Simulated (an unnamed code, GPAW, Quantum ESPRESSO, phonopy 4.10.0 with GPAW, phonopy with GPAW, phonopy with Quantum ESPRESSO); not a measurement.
# BeSi3 (Pm-3m): converging finite-displacement phonons, part 2 of 3

Aim: how the phonons of BeSi3 (Pm-3m) from displaced cells move with one setting, and at what cost.

Quantum ESPRESSO 7.5; DFT LDA, plane waves, GBRV ultrasoft pseudopotentials (first level; the others are named where they enter).

So far, highest optical zone-centre mode (no LO-TO term) (cm⁻¹): step 5 (force constants by phonopy, Quantum ESPRESSO LDA (own cell)) 348; step 7 (from forces to phonons, cutoff 800 eV, LDA, phonopy 4.10.0 with GPAW) 351.

The structure was built from a prototype and need not be the compound's stable phase.

## Step 8: Side by side: Quantum ESPRESSO LDA GBRV ultrasoft 45 (own cell) and GPAW LDA 800

Both runs label their modes, so like is set beside like.

Worked out from the results:

| Item | Value |
| --- | --- |
| root-mean-square difference | 2.83 cm⁻¹ |
| largest difference | 3.6 cm⁻¹ |

Optical modes, paired by symmetry label. Frequencies side by side, by row:

```
q (reciprocal lattice)  mode  Quantum ESPRESSO LDA GBRV ultrasoft 45 (own cell) (cm⁻¹)  GPAW LDA 800 (cm⁻¹)
                 0 0 0     1                                                    -106.8               -103.5
                 0 0 0     2                                                    -106.8               -103.5
                 0 0 0     3                                                    -106.8               -103.5
                 0 0 0     4                                                    -55.14               -54.37
                 0 0 0     5                                                    -55.14               -54.37
                 0 0 0     6                                                    -55.14               -54.37
                 0 0 0    10                                                     347.9                351.4
                 0 0 0    11                                                     347.9                351.4
                 0 0 0    12                                                     347.9                351.4
```

The largest difference on the solved modes is 3.6 cm⁻¹, 1.0 % of the first level's highest frequency, on a mode that goes from 348 to 351 cm⁻¹.

## Step 9: Displaced cells, cutoff 200 eV

forces.py

```python
import os
import numpy as np
from ase.io import read, write
from gpaw import GPAW, PW, FermiDirac
from glob import glob
from ase.parallel import parprint, world

def calculator(label):
    return GPAW(mode=PW(200), xc='LDA', kpts={'size': (12, 12, 12), 'gamma': True}, occupations=FermiDirac(0.1),
                convergence={'forces': 1e-4, 'density': 1e-7}, maxiter=200, txt=label + '.txt')

forces = []
for name in sorted(glob('POSCAR-*')):
    atoms = read(name, format='vasp')
    atoms.calc = calculator(name.replace('POSCAR', 'disp'))
    forces.append(atoms.get_forces())
    parprint(name, 'energy', round(atoms.get_potential_energy(), 6), 'eV  largest force', round(float(abs(forces[-1]).max()), 5), 'eV/A', flush=True)
if world.rank == 0:
    np.save('forces.npy', np.array(forces))
```

POSCAR

```
Be Si
 1.0000000000000000
     3.6646320999999995    0.0000000000000000    0.0000000000000000
     0.0000000000000000    3.6646320999999995    0.0000000000000000
     0.0000000000000000    0.0000000000000000    3.6646320999999995
 Be  Si 
   1   3
Direct
  0.0000000000000000  0.0000000000000000  0.0000000000000000
  0.0000000000000000  0.5000000000000000  0.5000000000000000
  0.5000000000000000  0.0000000000000000  0.5000000000000000
  0.5000000000000000  0.5000000000000000  0.0000000000000000
```

displace.py

```python
import phonopy
from phonopy.interface.calculator import read_crystal_structure, write_supercells_with_displacements

cell, info = read_crystal_structure('POSCAR', interface_mode='vasp')
ph = phonopy.Phonopy(cell, supercell_matrix=[1, 1, 1], primitive_matrix='P')
ph.generate_displacements(distance=0.02)
write_supercells_with_displacements('vasp', ph.supercell, ph.supercells_with_displacements)
ph.save('phonopy_disp.yaml')
print(len(ph.supercells_with_displacements), 'displaced supercells of', len(ph.supercell), 'atoms')
```

Command:

```sh
$ python displace.py
$ mpirun -n 4 gpaw python forces.py
```

The program printed:

```text
POSCAR-001 energy -20.188592 eV  largest force 0.04685 eV/A
POSCAR-002 energy -20.187969 eV  largest force 0.06892 eV/A
```

The largest force components lie between 0.047 and 0.069 eV/Å.

## Step 10: Force constants by phonopy, cutoff 200 eV

phonons.py

```python
import numpy as np
import phonopy

ph = phonopy.load('phonopy_disp.yaml', produce_fc=False, is_nac=False)
f = np.load('forces.npy')
ph.forces = f - f.mean(axis=1, keepdims=True)
ph.produce_force_constants()
ph.symmetrize_force_constants()
ph.run_qpoints([[0, 0, 0]])
print('THz', np.round(ph.qpoints.frequencies[0], 3))
ph.set_irreps([0, 0, 0], degeneracy_tolerance=0.05)
ph.show_irreps()
```

Command:

```sh
$ python phonons.py
```

The program printed:

```text
THz [-3.288 -3.288 -3.288 -1.65  -1.65  -1.65  -0.    -0.    -0.    10.514
 10.514 10.514]

-------------------------------
  Irreducible representations
-------------------------------
q-point: [0. 0. 0.]
Point group: m-3m
Point group at q-point: m-3m

Original rotation matrices:

     1         2         3         4         5         6
 --------  --------  --------  --------  --------  --------
  1  0  0  -1  0  0   0 -1  0   0  1  0  -1  0  0   1  0  0
  0  1  0   0 -1  0   1  0  0  -1  0  0   0 -1  0   0  1  0
  0  0  1   0  0 -1   0  0  1   0  0 -1   0  0  1   0  0 -1

     7         8         9        10        11        12
 --------  --------  --------  --------  --------  --------
[...]
13        14        15        16        17        18
 --------  --------  --------  --------  --------  --------
[...]
37        38        39        40        41        42
[...]
43        44        45        46        47        48
[...]
Transformation matrix:

 1.000  0.000  0.000
 0.000  1.000  0.000
 0.000  0.000  1.000
[...]
C4^2       sgh       C2        sgd       C3        S6
[...]
C2        sgd       C3        S6        C4        S4
[...]
C3        S6        C2        sgd       C3        S6
[...]
C4        S4        C3        S6        C4        S4
[...]
C3        S6        C2        sgd       C3        S6
 --------  --------  --------  --------  --------  --------
[...]
C2        sgd       C3        S6        C4        S4
 --------  --------  --------  --------  --------  --------
[...]
0  0 -1   0  0  1   0  0 -1   0  0  1   0  0 -1   0  0  1
  0 -1  0   0  1  0  -1  0  0   1  0  0   0  1  0   0 -1  0

Character table:

  1 (  -3.288): T1u
    ( 3,   0.0) ( 3, 180.0) ( 1,   0.0) ( 1, 180.0) ( 1, 180.0) ( 1,   0.0)
    ( 1,   0.0) ( 1, 180.0) ( 1, 180.0) ( 1,   0.0) ( 1, 180.0) ( 1,   0.0)
    ( 1, 180.0) ( 1,   0.0) ( 1, 180.0) ( 1,   0.0) ( 0,   0.0) ( 0,   0.0)
[...]
4 (  -1.650): T2u
[...]
7 (  -0.000): T1u
[...]
10 (  10.514): T1u
[...]
( 0,   0.0) ( 0,   0.0) ( 1, 180.0) ( 1,   0.0) ( 0,   0.0) ( 0,   0.0)
    ( 1, 180.0) ( 1,   0.0) ( 0,   0.0) ( 0,   0.0) ( 1,   0.0) ( 1, 180.0)
```

The highest optical mode goes from 347.9 cm⁻¹ in the first run to 350.7 cm⁻¹ in the same cell.

## Step 11: The two compared: Quantum ESPRESSO LDA GBRV ultrasoft 45 (own cell) and GPAW LDA 200

Modes are paired by rank here, not by symmetry.

Numbers from this step:

- root-mean-square difference: 2.36 cm⁻¹
- largest difference: 2.91 cm⁻¹

Mode numbers are those of the first run; the acoustic modes at Γ are left out. Frequencies side by side, by row:

| q (reciprocal lattice) | mode | Quantum ESPRESSO LDA GBRV ultrasoft 45 (own cell) (cm⁻¹) | GPAW LDA 200 (cm⁻¹) |
| --- | --- | --- | --- |
| 0 0 0 | 1 | -106.8 | -109.7 |
| 0 0 0 | 2 | -106.8 | -109.7 |
| 0 0 0 | 3 | -106.8 | -109.7 |
| 0 0 0 | 4 | -55.14 | -55.04 |
| 0 0 0 | 5 | -55.14 | -55.04 |
| 0 0 0 | 6 | -55.14 | -55.04 |
| 0 0 0 | 10 | 347.9 | 350.7 |
| 0 0 0 | 11 | 347.9 | 350.7 |
| 0 0 0 | 12 | 347.9 | 350.7 |

The largest difference on the solved modes is 2.9 cm⁻¹, 0.84 % of the first level's highest frequency.

## Step 12: Displaced cells, cutoff 300 eV

forces.py: that of step 9 with these lines changed.

```diff
@@ -8,3 +8,3 @@
 def calculator(label):
-    return GPAW(mode=PW(200), xc='LDA', kpts={'size': (12, 12, 12), 'gamma': True}, occupations=FermiDirac(0.1),
+    return GPAW(mode=PW(300), xc='LDA', kpts={'size': (12, 12, 12), 'gamma': True}, occupations=FermiDirac(0.1),
                 convergence={'forces': 1e-4, 'density': 1e-7}, maxiter=200, txt=label + '.txt')
```

POSCAR is that of step 9.

displace.py is that of step 9.

Command:

```sh
$ python displace.py
$ mpirun -n 4 gpaw python forces.py
```

The program printed:

```text
POSCAR-001 energy -20.237762 eV  largest force 0.0468 eV/A
POSCAR-002 energy -20.237164 eV  largest force 0.06848 eV/A
```

The largest force components lie between 0.047 and 0.068 eV/Å.

## Step 13: Force constants by phonopy, cutoff 300 eV

phonons.py is that of step 10.

Command:

```sh
$ python phonons.py
```

The program printed:

```text
THz [-3.084 -3.084 -3.084 -1.622 -1.622 -1.622 -0.     0.     0.    10.543
 10.543 10.543]

-------------------------------
  Irreducible representations
-------------------------------
q-point: [0. 0. 0.]
Point group: m-3m
Point group at q-point: m-3m

Original rotation matrices:

     1         2         3         4         5         6
 --------  --------  --------  --------  --------  --------
  1  0  0  -1  0  0   0 -1  0   0  1  0  -1  0  0   1  0  0
  0  1  0   0 -1  0   1  0  0  -1  0  0   0 -1  0   0  1  0
  0  0  1   0  0 -1   0  0  1   0  0 -1   0  0  1   0  0 -1

     7         8         9        10        11        12
 --------  --------  --------  --------  --------  --------
[...]
13        14        15        16        17        18
 --------  --------  --------  --------  --------  --------
[...]
37        38        39        40        41        42
[...]
43        44        45        46        47        48
[...]
Transformation matrix:

 1.000  0.000  0.000
 0.000  1.000  0.000
 0.000  0.000  1.000
[...]
C4^2       sgh       C2        sgd       C3        S6
[...]
C2        sgd       C3        S6        C4        S4
[...]
C3        S6        C2        sgd       C3        S6
[...]
C4        S4        C3        S6        C4        S4
[...]
C3        S6        C2        sgd       C3        S6
 --------  --------  --------  --------  --------  --------
[...]
C2        sgd       C3        S6        C4        S4
 --------  --------  --------  --------  --------  --------
[...]
0  0 -1   0  0  1   0  0 -1   0  0  1   0  0 -1   0  0  1
  0 -1  0   0  1  0  -1  0  0   1  0  0   0  1  0   0 -1  0

Character table:

  1 (  -3.084): T1u
    ( 3,   0.0) ( 3, 180.0) ( 1,   0.0) ( 1, 180.0) ( 1, 180.0) ( 1,   0.0)
    ( 1,   0.0) ( 1, 180.0) ( 1, 180.0) ( 1,   0.0) ( 1, 180.0) ( 1,   0.0)
    ( 1, 180.0) ( 1,   0.0) ( 1, 180.0) ( 1,   0.0) ( 0,   0.0) ( 0,   0.0)
[...]
4 (  -1.622): T2u
[...]
7 (  -0.000): T1u
[...]
10 (  10.543): T1u
[...]
( 0,   0.0) ( 0,   0.0) ( 1, 180.0) ( 1,   0.0) ( 0,   0.0) ( 0,   0.0)
    ( 1, 180.0) ( 1,   0.0) ( 0,   0.0) ( 0,   0.0) ( 1,   0.0) ( 1, 180.0)
```

The highest optical mode goes from 348 cm⁻¹ in the first run to 352 cm⁻¹ in the same cell.

## Step 14: The two compared: Quantum ESPRESSO LDA GBRV ultrasoft 45 (own cell) and GPAW LDA 300

Worked out from the results:

| Quantity | Value |
| --- | --- |
| root-mean-square difference | 3.21 cm⁻¹ |
| largest difference | 3.89 cm⁻¹ |

Optical modes, paired by symmetry label. Frequencies side by side, by row:

```csv
q (reciprocal lattice),mode,Quantum ESPRESSO LDA GBRV ultrasoft 45 (own cell) (cm⁻¹),GPAW LDA 300 (cm⁻¹)
0 0 0,1,-106.8,-102.9
0 0 0,2,-106.8,-102.9
0 0 0,3,-106.8,-102.9
0 0 0,4,-55.14,-54.1
0 0 0,5,-55.14,-54.1
0 0 0,6,-55.14,-54.1
0 0 0,10,347.9,351.7
0 0 0,11,347.9,351.7
0 0 0,12,347.9,351.7
```

The largest difference on the solved modes is 3.9 cm⁻¹, 1.1 % of the first level's highest frequency, on a mode that goes from 107i to 103i cm⁻¹.

## Step 15: Forces on displaced atoms, cutoff 400 eV

forces.py: that of step 12 with these lines changed.

```diff
@@ -8,3 +8,3 @@
 def calculator(label):
-    return GPAW(mode=PW(300), xc='LDA', kpts={'size': (12, 12, 12), 'gamma': True}, occupations=FermiDirac(0.1),
+    return GPAW(mode=PW(400), xc='LDA', kpts={'size': (12, 12, 12), 'gamma': True}, occupations=FermiDirac(0.1),
                 convergence={'forces': 1e-4, 'density': 1e-7}, maxiter=200, txt=label + '.txt')
```

POSCAR is that of step 12.

displace.py is that of step 12.

Command:

```sh
$ python displace.py
$ mpirun -n 4 gpaw python forces.py
```

The program printed:

```text
POSCAR-001 energy -20.241563 eV  largest force 0.04682 eV/A
POSCAR-002 energy -20.240957 eV  largest force 0.06832 eV/A
```

The largest force components lie between 0.047 and 0.068 eV/Å.

## Step 16: From forces to phonons, cutoff 400 eV

phonons.py is that of step 13.

Command:

```sh
$ python phonons.py
```

The program printed:

```text
THz [-3.094 -3.094 -3.094 -1.627 -1.627 -1.627 -0.    -0.     0.    10.538
 10.538 10.538]

-------------------------------
  Irreducible representations
-------------------------------
q-point: [0. 0. 0.]
Point group: m-3m
Point group at q-point: m-3m

Original rotation matrices:

     1         2         3         4         5         6
 --------  --------  --------  --------  --------  --------
  1  0  0  -1  0  0   0 -1  0   0  1  0  -1  0  0   1  0  0
  0  1  0   0 -1  0   1  0  0  -1  0  0   0 -1  0   0  1  0
  0  0  1   0  0 -1   0  0  1   0  0 -1   0  0  1   0  0 -1

     7         8         9        10        11        12
 --------  --------  --------  --------  --------  --------
[...]
13        14        15        16        17        18
 --------  --------  --------  --------  --------  --------
[...]
37        38        39        40        41        42
[...]
43        44        45        46        47        48
[...]
Transformation matrix:

 1.000  0.000  0.000
 0.000  1.000  0.000
 0.000  0.000  1.000
[...]
C4^2       sgh       C2        sgd       C3        S6
[...]
C2        sgd       C3        S6        C4        S4
[...]
C3        S6        C2        sgd       C3        S6
[...]
C4        S4        C3        S6        C4        S4
[...]
C3        S6        C2        sgd       C3        S6
 --------  --------  --------  --------  --------  --------
[...]
C2        sgd       C3        S6        C4        S4
 --------  --------  --------  --------  --------  --------
[...]
0  0 -1   0  0  1   0  0 -1   0  0  1   0  0 -1   0  0  1
  0 -1  0   0  1  0  -1  0  0   1  0  0   0  1  0   0 -1  0

Character table:

  1 (  -3.094): T1u
    ( 3,   0.0) ( 3, 180.0) ( 1,   0.0) ( 1, 180.0) ( 1, 180.0) ( 1,   0.0)
    ( 1,   0.0) ( 1, 180.0) ( 1, 180.0) ( 1,   0.0) ( 1, 180.0) ( 1,   0.0)
    ( 1, 180.0) ( 1,   0.0) ( 1, 180.0) ( 1,   0.0) ( 0,   0.0) ( 0,   0.0)
[...]
4 (  -1.627): T2u
[...]
7 (  -0.000): T1u
[...]
10 (  10.538): T1u
[...]
( 0,   0.0) ( 0,   0.0) ( 1, 180.0) ( 1,   0.0) ( 0,   0.0) ( 0,   0.0)
    ( 1, 180.0) ( 1,   0.0) ( 0,   0.0) ( 0,   0.0) ( 1,   0.0) ( 1, 180.0)
```

The highest optical mode goes from 348 cm⁻¹ in the first run to 352 cm⁻¹ in the same cell.

## Step 17: Side by side: Quantum ESPRESSO LDA GBRV ultrasoft 45 (own cell) and GPAW LDA 400

Numbers from this step:

```yaml
root_mean_square_difference: 3 cm⁻¹
largest_difference: 3.67 cm⁻¹
```

Optical modes, paired by symmetry label. Frequencies side by side, by row:

```
q (reciprocal lattice)  mode  Quantum ESPRESSO LDA GBRV ultrasoft 45 (own cell) (cm⁻¹)  GPAW LDA 400 (cm⁻¹)
                 0 0 0     1                                                    -106.8               -103.2
                 0 0 0     2                                                    -106.8               -103.2
                 0 0 0     3                                                    -106.8               -103.2
                 0 0 0     4                                                    -55.14               -54.26
                 0 0 0     5                                                    -55.14               -54.26
                 0 0 0     6                                                    -55.14               -54.26
                 0 0 0    10                                                     347.9                351.5
                 0 0 0    11                                                     347.9                351.5
                 0 0 0    12                                                     347.9                351.5
```

The largest difference on the solved modes is 3.7 cm⁻¹, 1.1 % of the first level's highest frequency, on a mode that goes from 348 to 352 cm⁻¹.

(Part 2 of 3 ends here.)

[Host names and launcher messages were left out of these logs when they were recorded.]

[Logs are printed without paths, hosts, clocks, repeated set-up lines and the standing remarks that a program may print on its own settings, such as how far it seeks lower states.]

[Hosts, paths, dates, database ids (printed as entryN), source tags and the programs' standing remarks are cut or masked in the printed files.]
